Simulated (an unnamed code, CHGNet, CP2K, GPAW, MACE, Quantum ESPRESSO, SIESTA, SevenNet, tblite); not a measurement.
# BeSe(110)/BP(110) interface (50 atoms) in CP2K, part 2 of 4

Wanted: CP2K inputs and outputs for BeSe(110)/BP(110) interface (50 atoms), checked against a plane-wave reference.

Program: CP2K 2026.2; the method stands at each step. Banners, paths, timers and routine set-up lines are dropped from the logs unmarked, and long logs keep their key lines alone; longer cuts are marked.

So far. Step 2 (PBE, DZVP-MOLOPT-SR, 600/50 Ry, diagonalisation): Forces lie 4.8 % from the reference's. Step 3 (PBE, TZVP-UZH, 600/50 Ry, diagonalisation): Against the first run (4.8 %), the force difference from the reference is 4.6 %, with 751 basis functions against 587; this set comes with other potentials too, so the change isn't the basis's alone.

## Step 4: PBE, SZV-MOLOPT-SR, 600/50 Ry, diagonalisation

Method: Kohn-Sham DFT, PBE, GTH-PBE pseudopotentials, Gaussian and plane waves, SZV-MOLOPT-SR-GTH, diagonalisation.

Input file input.inp:

```
&GLOBAL
  PROJECT cell
  RUN_TYPE ENERGY_FORCE
  PRINT_LEVEL LOW
&END GLOBAL
&FORCE_EVAL
  METHOD QS
  STRESS_TENSOR ANALYTICAL
  &DFT
    BASIS_SET_FILE_NAME BASIS_MOLOPT
    POTENTIAL_FILE_NAME GTH_POTENTIALS
    &MGRID
      CUTOFF 600
      REL_CUTOFF 50
      NGRIDS 5
    &END MGRID
    &QS
      EPS_DEFAULT 1.0E-12
    &END QS
    &SCF
      SCF_GUESS ATOMIC
      EPS_SCF 5.0E-06
      MAX_SCF 200
      ADDED_MOS 23
      &DIAGONALIZATION
        ALGORITHM STANDARD
      &END DIAGONALIZATION
      &SMEAR ON
        METHOD FERMI_DIRAC
        ELECTRONIC_TEMPERATURE [K] 580
      &END SMEAR
      &MIXING
        METHOD BROYDEN_MIXING
        ALPHA 0.15
        NBROYDEN 12
      &END MIXING
      &PRINT
        &RESTART OFF
        &END RESTART
      &END PRINT
    &END SCF
    &XC
      &XC_FUNCTIONAL PBE
      &END XC_FUNCTIONAL
    &END XC
    &PRINT
      &MULLIKEN ON
      &END MULLIKEN
      &HIRSHFELD ON
        SHAPE_FUNCTION DENSITY
      &END HIRSHFELD
      &MO ON
        EIGENVALUES T
        OCCUPATION_NUMBERS T
        MO_INDEX_RANGE 98 121
        &EACH
          QS_SCF 0
        &END EACH
        ADD_LAST NUMERIC
      &END MO
    &END PRINT
  &END DFT
  &SUBSYS
    &CELL
      A 6.29400 0.00000 0.00000
      B 0.00000 8.90100 0.00000
      C 0.00000 0.00000 13.07122
    &END CELL
    &COORD
[... 50 atom lines left out: the same atoms as in the first run ...]
    &END COORD
    &KIND Be
      BASIS_SET SZV-MOLOPT-SR-GTH-q4
      POTENTIAL GTH-PBE-q4
    &END KIND
    &KIND Se
      BASIS_SET SZV-MOLOPT-SR-GTH-q6
      POTENTIAL GTH-PBE-q6
    &END KIND
    &KIND B
      BASIS_SET SZV-MOLOPT-SR-GTH-q3
      POTENTIAL GTH-PBE-q3
    &END KIND
    &KIND P
      BASIS_SET SZV-MOLOPT-SR-GTH-q5
      POTENTIAL GTH-PBE-q5
    &END KIND
  &END SUBSYS
  &PRINT
    &FORCES ON
    &END FORCES
    &STRESS_TENSOR ON
    &END STRESS_TENSOR
  &END PRINT
&END FORCE_EVAL
```

Started as:

```
$ OMP_NUM_THREADS=1 cp2k.psmp -i input.inp > output.txt
```

Numbers of over 12 decimals in the logs are rounded to 6 here.

The program printed:

```text
CP2K| version string:                                       CP2K version 2026.2
 CP2K| Input file name                                                 input.inp
 GLOBAL| Basis set file name                                        BASIS_MOLOPT
 GLOBAL| Potential file name                                      GTH_POTENTIALS
[... lines left out ...]
 Number of electrons:                                                        218
[... lines left out ...]
  Step     Update method    Convergence         Total energy    Change
[... lines left out ...]
  *** SCF run converged in    23 steps ***
[... lines left out ...]
  Fermi energy:                                                 0.295721
  Total energy:                                              -364.344119
  Total energy (extrapolated to T->0):                       -364.339792
[... lines left out ...]
 MO| E(Fermi):            0.295721 a.u.          8.046967 eV
[... lines left out ...]
 ENERGY| Total FORCE_EVAL ( QS ) energy [hartree]           -364.344116
[... lines left out ...]
 FORCES|      1  1.15696037E-02 -1.04756493E-02 -4.81364554E-02   5.06034909E-02
 FORCES|      2 -2.63975527E-02  3.09786780E-03 -2.58489621E-02   3.70755500E-02
 FORCES|      3 -1.35192480E-02  8.94254477E-03 -1.86378820E-02   2.47004011E-02
[...]
FORCES|     49  1.45877645E-03  3.16776382E-03 -2.69376516E-02   2.71624710E-02
 FORCES|     50  8.54387624E-03 -9.23624830E-03  3.34287502E-02   3.57181669E-02
 FORCES| Sum     8.75332395E-04  1.14683329E-02 -2.97695528E-03
 FORCES| Total atomic force                                       1.18807040E-02
 STRESS| Analytical stress tensor [bar]
 STRESS|                        x                   y                   z
 STRESS|      x        2.78941724308E+05  -9.29343064769E+03  -4.82990419385E+03
 STRESS|      y       -9.29343064769E+03   2.25488710556E+05  -3.53836815812E+03
 STRESS|      z       -4.82990419385E+03  -3.53836815812E+03   1.31767187326E+05
 STRESS| 1/3 Trace                                             2.12065874063E+05
```

Compared with the plane-wave run:

```yaml
r_m_s_force_component: 1.245 eV/Å
r_m_s_difference_of_force_components: 555.2 meV/Å
longest_difference_of_force_vectors: 1869 meV/Å
force_difference_over_r_m_s_force: 58.16 %
slope_of_forces_against_the_reference_s: 1.182
correlation_of_force_components: 0.906
pressure: 21.21 GPa
pressure_difference: 19.02 GPa
```

This is a coarse setting, run to see what it loses.

Against the first run (4.8 %), the force difference from the reference is 58 %, with 182 basis functions against 587: the smaller basis costs accuracy.

The forces add up to 0.61 eV/Å instead of zero, usually a sign of too coarse a grid.

## Step 5: PBEsol, PBE potentials, DZVP-MOLOPT-SR, 600/50 Ry, diagonalisation

Method: Kohn-Sham DFT, PBEsol, GTH-PBE pseudopotentials, Gaussian and plane waves, DZVP-MOLOPT-SR-GTH, diagonalisation.

Changes to input.inp since step 4:

```diff
@@ -42,3 +42,6 @@
     &XC
-      &XC_FUNCTIONAL PBE
+      &XC_FUNCTIONAL
+        &PBE
+          PARAMETRIZATION PBESOL
+        &END PBE
       &END XC_FUNCTIONAL
@@ -69,6 +72,31 @@
     &COORD
-[... 50 atom lines left out: the same atoms as in the first run ...]
+      SCALED
+      Be 0.67373 0.66543 0.00090
+      Se 0.33418 0.57975 0.99641
+      Be 0.16753 0.66536 0.14103
+      Se 0.83679 0.57936 0.13947
+      Be 0.66332 0.66624 0.27739
+      Se 0.33206 0.58327 0.27461
+      Be 0.34738 0.33869 0.99999
+      Se 0.00024 0.24833 0.00382
+      Be 0.83279 0.33739 0.13220
+      Se 0.50675 0.24508 0.14269
+      Be 0.33534 0.33922 0.27840
+      Se 0.99860 0.24743 0.28045
+      Be 0.99331 0.00749 0.99638
+      Se 0.67526 0.91999 0.99576
+      Be 0.49599 0.99659 0.14012
+      Se 0.16842 0.91260 0.13580
+      Be 0.99666 0.99619 0.27238
+      Se 0.67111 0.91327 0.27774
+      B 0.97411 0.69401 0.45086
+      P 0.72030 0.06832 0.44855
+[... 26 atom lines left out ...]
+      B 0.46846 0.19620 0.69733
+      P 0.21559 0.57292 0.70117
+      B 0.21542 0.44715 0.82649
+      P 0.46339 0.32258 0.82416
     &END COORD
     &KIND Be
-      BASIS_SET SZV-MOLOPT-SR-GTH-q4
+      BASIS_SET DZVP-MOLOPT-SR-GTH-q4
       POTENTIAL GTH-PBE-q4
@@ -76,3 +104,3 @@
     &KIND Se
-      BASIS_SET SZV-MOLOPT-SR-GTH-q6
+      BASIS_SET DZVP-MOLOPT-SR-GTH-q6
       POTENTIAL GTH-PBE-q6
@@ -80,3 +108,3 @@
     &KIND B
-      BASIS_SET SZV-MOLOPT-SR-GTH-q3
+      BASIS_SET DZVP-MOLOPT-SR-GTH-q3
       POTENTIAL GTH-PBE-q3
@@ -84,3 +112,3 @@
     &KIND P
-      BASIS_SET SZV-MOLOPT-SR-GTH-q5
+      BASIS_SET DZVP-MOLOPT-SR-GTH-q5
       POTENTIAL GTH-PBE-q5
```

Started as:

```
$ OMP_NUM_THREADS=2 cp2k.psmp -i input.inp > output.txt
```

The program printed:

```text
CP2K| version string:                                       CP2K version 2026.2
 CP2K| Input file name                                                 input.inp
 GLOBAL| Basis set file name                                        BASIS_MOLOPT
 GLOBAL| Potential file name                                      GTH_POTENTIALS
 GLOBAL| Run type                                                   ENERGY_FORCE
 GLOBAL| Total number of message passing processes                             1
 GLOBAL| Number of threads for this process                                    2
[... lines left out ...]
                        Smear method:                                FERMI_DIRAC
[... lines left out ...]
 Number of electrons:                                                        218
[... lines left out ...]
  Step     Update method    Convergence         Total energy    Change
[... lines left out ...]
  *** SCF run converged in    21 steps ***
[... lines left out ...]
  Fermi energy:                                                 0.218134
  Total energy:                                              -366.234861
  Total energy (extrapolated to T->0):                       -366.231348
[... lines left out ...]
 MO| E(Fermi):            0.218134 a.u.          5.935717 eV
[... lines left out ...]
     50       P      4       5.000          5.001                        -0.001
  Total Charge                                                           -0.000
 !-----------------------------------------------------------------------------!
 ENERGY| Total FORCE_EVAL ( QS ) energy [hartree]           -366.234901
 FORCES| Atomic forces [hartree/bohr]
 FORCES|   Atom     x               y               z               |f|
 FORCES|      1 -3.00680762E-03 -1.46541439E-03 -2.22250645E-02   2.24753604E-02
 FORCES|      2 -8.06678571E-03 -8.32955997E-04 -1.43466814E-02   1.64801127E-02
 FORCES|      3 -1.18281067E-02  5.12077424E-03 -1.26511776E-02   1.80604189E-02
[...]
FORCES|     49  3.67468937E-04 -1.94533960E-02 -2.13418142E-02   2.88797971E-02
 FORCES|     50  4.28050355E-03  1.41440710E-02  3.16065537E-02   3.48905674E-02
 FORCES| Sum     3.27568819E-04  5.80333214E-03 -7.05892475E-04
 FORCES| Total atomic force                                       5.85527535E-03
 STRESS| Analytical stress tensor [bar]
 STRESS|                        x                   y                   z
 STRESS|      x        8.30113344854E+04  -2.17147266283E+04  -1.29665063896E+03
 STRESS|      y       -2.17147266283E+04   4.59089519867E+02  -5.31724026692E+03
 STRESS|      z       -1.29665063896E+03  -5.31724026692E+03  -4.80960003529E+04
 STRESS| 1/3 Trace                                             1.17914745508E+04
```

Compared with the plane-wave run:

```yaml
r_m_s_force_component: 0.9624 eV/Å
r_m_s_difference_of_force_components: 42.48 meV/Å
longest_difference_of_force_vectors: 174.6 meV/Å
force_difference_over_r_m_s_force: 4.45 %
slope_of_forces_against_the_reference_s: 1.007
correlation_of_force_components: 0.999
pressure: 1.179 GPa
pressure_difference: -1.011 GPa
```

Against the first run (4.8 %), the force difference from the reference is 4.5 %; the model has changed, so this is no error of the program alone.

## Step 6: PBE, DZVP-UZH, 600/50 Ry, diagonalisation

Method: Kohn-Sham DFT, PBE, GTH-PBE pseudopotentials, Gaussian and plane waves, DZVP-MOLOPT (UZH set), diagonalisation.

Changes to input.inp since step 5:

```diff
@@ -9,4 +9,4 @@
   &DFT
-    BASIS_SET_FILE_NAME BASIS_MOLOPT
-    POTENTIAL_FILE_NAME GTH_POTENTIALS
+    BASIS_SET_FILE_NAME BASIS_MOLOPT_UZH
+    POTENTIAL_FILE_NAME POTENTIAL_UZH
     &MGRID
@@ -23,3 +23,3 @@
       MAX_SCF 200
-      ADDED_MOS 23
+      ADDED_MOS 22
       &DIAGONALIZATION
@@ -42,6 +42,3 @@
     &XC
-      &XC_FUNCTIONAL
-        &PBE
-          PARAMETRIZATION PBESOL
-        &END PBE
+      &XC_FUNCTIONAL PBE
       &END XC_FUNCTIONAL
@@ -57,3 +54,3 @@
         OCCUPATION_NUMBERS T
-        MO_INDEX_RANGE 98 121
+        MO_INDEX_RANGE 89 112
         &EACH
@@ -76,7 +73,7 @@
     &KIND Be
-      BASIS_SET DZVP-MOLOPT-SR-GTH-q4
-      POTENTIAL GTH-PBE-q4
+      BASIS_SET DZVP-MOLOPT-PBE-GTH-q2
+      POTENTIAL GTH-PBE-q2
     &END KIND
     &KIND Se
-      BASIS_SET DZVP-MOLOPT-SR-GTH-q6
+      BASIS_SET DZVP-MOLOPT-PBE-GTH-q6
       POTENTIAL GTH-PBE-q6
@@ -84,3 +81,3 @@
     &KIND B
-      BASIS_SET DZVP-MOLOPT-SR-GTH-q3
+      BASIS_SET DZVP-MOLOPT-PBE-GTH-q3
       POTENTIAL GTH-PBE-q3
@@ -88,3 +85,3 @@
     &KIND P
-      BASIS_SET DZVP-MOLOPT-SR-GTH-q5
+      BASIS_SET DZVP-MOLOPT-PBE-GTH-q5
       POTENTIAL GTH-PBE-q5
```

Started as:

```
$ OMP_NUM_THREADS=1 mpirun -np 4 cp2k.psmp -i input.inp > output.txt
```

The program printed:

```text
CP2K| version string:                                       CP2K version 2026.2
 CP2K| Input file name                                                 input.inp
 GLOBAL| Basis set file name                                    BASIS_MOLOPT_UZH
 GLOBAL| Potential file name                                       POTENTIAL_UZH
 GLOBAL| Run type                                                   ENERGY_FORCE
 GLOBAL| Total number of message passing processes                             4
 GLOBAL| Number of threads for this process                                    1
 TOTAL NUMBERS AND MAXIMUM NUMBERS
  Total number of            - Atomic kinds:                                   4
                             - Atoms:                                         50
[... lines left out ...]
                        Smear method:                                FERMI_DIRAC
[... lines left out ...]
 Number of electrons:                                                        200
[... lines left out ...]
  Step     Update method    Convergence         Total energy    Change
[... lines left out ...]
  *** SCF run converged in    22 steps ***
[... lines left out ...]
  Fermi energy:                                                 0.210193
  Total energy:                                              -245.582022
  Total energy (extrapolated to T->0):                       -245.578439
[... lines left out ...]
 MO| E(Fermi):            0.210193 a.u.          5.719649 eV
[... lines left out ...]
 !-----------------------------------------------------------------------------!
 !-----------------------------------------------------------------------------!
                           Hirshfeld Charges
  #Atom  Element  Kind  Ref Charge     Population                    Net charge
      1       Be     1       2.000          1.910                         0.090
      2       Se     2       6.000          6.028                        -0.028
      3       Be     1       2.000          1.953                         0.047
[...]
49       B      3       3.000          3.042                        -0.042
     50       P      4       5.000          5.000                        -0.000
  Total Charge                                                           -0.000
 !-----------------------------------------------------------------------------!
 ENERGY| Total FORCE_EVAL ( QS ) energy [hartree]           -245.582043
 FORCES| Atomic forces [hartree/bohr]
 FORCES|   Atom     x               y               z               |f|
 FORCES|      1 -3.65242454E-03 -2.74095292E-03 -2.11623209E-02   2.16494077E-02
 FORCES|      2 -7.64788581E-03 -2.80473172E-03 -1.32826301E-02   1.55815576E-02
 FORCES|      3 -1.15258218E-02  4.09821567E-03 -1.15608136E-02   1.68312908E-02
[...]
FORCES|     49  8.51147151E-04 -2.11048770E-02 -2.43486058E-02   3.22334437E-02
 FORCES|     50  4.39937875E-03  1.54311552E-02  3.24340120E-02   3.61861882E-02
 FORCES| Sum     7.79584814E-06 -4.81010003E-06  6.51670892E-06
 FORCES| Total atomic force                                       1.12418773E-05
 STRESS| Analytical stress tensor [bar]
 STRESS|                        x                   y                   z
 STRESS|      x        9.19620290420E+04  -2.09616463762E+04  -8.94345388453E+02
 STRESS|      y       -2.09616463762E+04   1.33162570054E+04  -5.25667368792E+03
 STRESS|      z       -8.94345388453E+02  -5.25667368792E+03  -3.41678886326E+04
 STRESS| 1/3 Trace                                             2.37034658050E+04
```

Numbers from this run, and their distance from the reference:

```
r.m.s. force component                  : 0.9773 eV/Å
r.m.s. difference of force components   : 52.45 meV/Å
longest difference of force vectors     : 222.8 meV/Å
force difference over r.m.s. force      : 5.495 %
slope of forces against the reference's : 1.023
correlation of force components         : 0.9988
pressure                                : 2.37 GPa
pressure difference                     : 0.18 GPa
```

Against the first run (4.8 %), the force difference from the reference is 5.5 %, with 578 basis functions against 587; this set comes with other potentials too, so the change isn't the basis's alone.

## Step 7: PBE, DZVP-MOLOPT-SR, 420/50 Ry, diagonalisation

Method: Kohn-Sham DFT, PBE, GTH-PBE pseudopotentials, Gaussian and plane waves, DZVP-MOLOPT-SR-GTH, diagonalisation.

Changes to input.inp since step 6:

```diff
@@ -9,8 +9,7 @@
   &DFT
-    BASIS_SET_FILE_NAME BASIS_MOLOPT_UZH
-    POTENTIAL_FILE_NAME POTENTIAL_UZH
+    BASIS_SET_FILE_NAME BASIS_MOLOPT
+    POTENTIAL_FILE_NAME GTH_POTENTIALS
     &MGRID
-      CUTOFF 600
+      CUTOFF 420
       REL_CUTOFF 50
-      NGRIDS 5
     &END MGRID
@@ -23,3 +22,3 @@
       MAX_SCF 200
-      ADDED_MOS 22
+      ADDED_MOS 23
       &DIAGONALIZATION
@@ -54,3 +53,3 @@
         OCCUPATION_NUMBERS T
-        MO_INDEX_RANGE 89 112
+        MO_INDEX_RANGE 98 121
         &EACH
@@ -68,12 +67,12 @@
     &END CELL
-    &COORD
-      SCALED
-[... 50 atom lines left out: the same atoms as in the first run ...]
-    &END COORD
+    &TOPOLOGY
+      COORD_FILE_NAME structure.xyz
+      COORD_FILE_FORMAT XYZ
+    &END TOPOLOGY
     &KIND Be
-      BASIS_SET DZVP-MOLOPT-PBE-GTH-q2
-      POTENTIAL GTH-PBE-q2
+      BASIS_SET DZVP-MOLOPT-SR-GTH-q4
+      POTENTIAL GTH-PBE-q4
     &END KIND
     &KIND Se
-      BASIS_SET DZVP-MOLOPT-PBE-GTH-q6
+      BASIS_SET DZVP-MOLOPT-SR-GTH-q6
       POTENTIAL GTH-PBE-q6
@@ -81,3 +80,3 @@
     &KIND B
-      BASIS_SET DZVP-MOLOPT-PBE-GTH-q3
+      BASIS_SET DZVP-MOLOPT-SR-GTH-q3
       POTENTIAL GTH-PBE-q3
@@ -85,3 +84,3 @@
     &KIND P
-      BASIS_SET DZVP-MOLOPT-PBE-GTH-q5
+      BASIS_SET DZVP-MOLOPT-SR-GTH-q5
       POTENTIAL GTH-PBE-q5
```

Input file structure.xyz:

```xyz
50

[... 50 atom lines left out: the same atoms as in the first run ...]
```

Started as:

```
$ OMP_NUM_THREADS=2 cp2k.psmp -i input.inp > output.txt
```

The program printed:

```text
CP2K| version string:                                       CP2K version 2026.2
 CP2K| Input file name                                                 input.inp
 GLOBAL| Basis set file name                                        BASIS_MOLOPT
 GLOBAL| Potential file name                                      GTH_POTENTIALS
[... lines left out ...]
 Number of electrons:                                                        218
[... lines left out ...]
  Step     Update method    Convergence         Total energy    Change
[... lines left out ...]
  *** SCF run converged in    21 steps ***
[... lines left out ...]
  Fermi energy:                                                 0.218806
  Total energy:                                              -367.483188
  Total energy (extrapolated to T->0):                       -367.479584
[... lines left out ...]
 MO| E(Fermi):            0.218806 a.u.          5.954012 eV
[... lines left out ...]
 ENERGY| Total FORCE_EVAL ( QS ) energy [hartree]           -367.483247
[... lines left out ...]
 FORCES|      1 -1.58524550E-05  4.06973872E-03 -3.86353554E-02   3.88491147E-02
 FORCES|      2 -7.51513249E-03 -1.94762214E-03 -1.29515016E-02   1.51000610E-02
 FORCES|      3 -1.74140760E-02  1.03948289E-02  7.65335580E-03   2.16766318E-02
[...]
FORCES|     49  7.09052173E-04 -2.05043330E-02 -2.39078793E-02   3.15042397E-02
 FORCES|     50  4.62747391E-03  1.48171530E-02  3.30817705E-02   3.65426473E-02
 FORCES| Sum     4.30184597E-02  3.14630856E-02 -2.80497833E-02
 FORCES| Total atomic force                                       6.02271034E-02
 STRESS| Analytical stress tensor [bar]
 STRESS|                        x                   y                   z
 STRESS|      x        9.81920121655E+04  -2.14916420847E+04  -1.15798726662E+03
 STRESS|      y       -2.14916420847E+04   1.70713879670E+04  -5.27659340562E+03
 STRESS|      z       -1.15798726662E+03  -5.27659340562E+03  -2.72292546416E+04
 STRESS| 1/3 Trace                                             2.93447151636E+04
```

Compared with the plane-wave run:

| Item | Value |
| --- | --- |
| r.m.s. force component | 1.002 eV/Å |
| r.m.s. difference of force components | 256.5 meV/Å |
| longest difference of force vectors | 1576 meV/Å |
| force difference over r.m.s. force | 26.87 % |
| slope of forces against the reference's | 1.015 |
| correlation of force components | 0.9669 |
| pressure | 2.934 GPa |
| pressure difference | 0.7442 GPa |
| energy less the same-level run's | -6.815 meV/atom |
| r.m.s. force difference from the same-level run | 247.2 meV/Å |

This run lies far from the reference in forces at the same functional.

Against the first run (4.8 %), the force difference from the reference is 27 %: the grid matters here.

The difference per atom is largest on Be (0.98 eV/Å on average, against 0.065 on P). The forces add up to 3.1 eV/Å instead of zero, usually a sign of too coarse a grid.

(Part 2 of 4 ends here.)

[Also dropped from logs without a mark: logging warnings of Python, and SIESTA's first energy breakdown and zero terms.]

[Logs are printed without paths, hosts, clocks, repeated set-up lines and the standing remarks that a program may print on its own settings, such as how far it seeks lower states.]

[Hosts, paths, dates, database ids (printed as entryN), source tags and the programs' standing remarks are cut or masked in the printed files.]

[This study's Quantum ESPRESSO runs used version 7.5.]
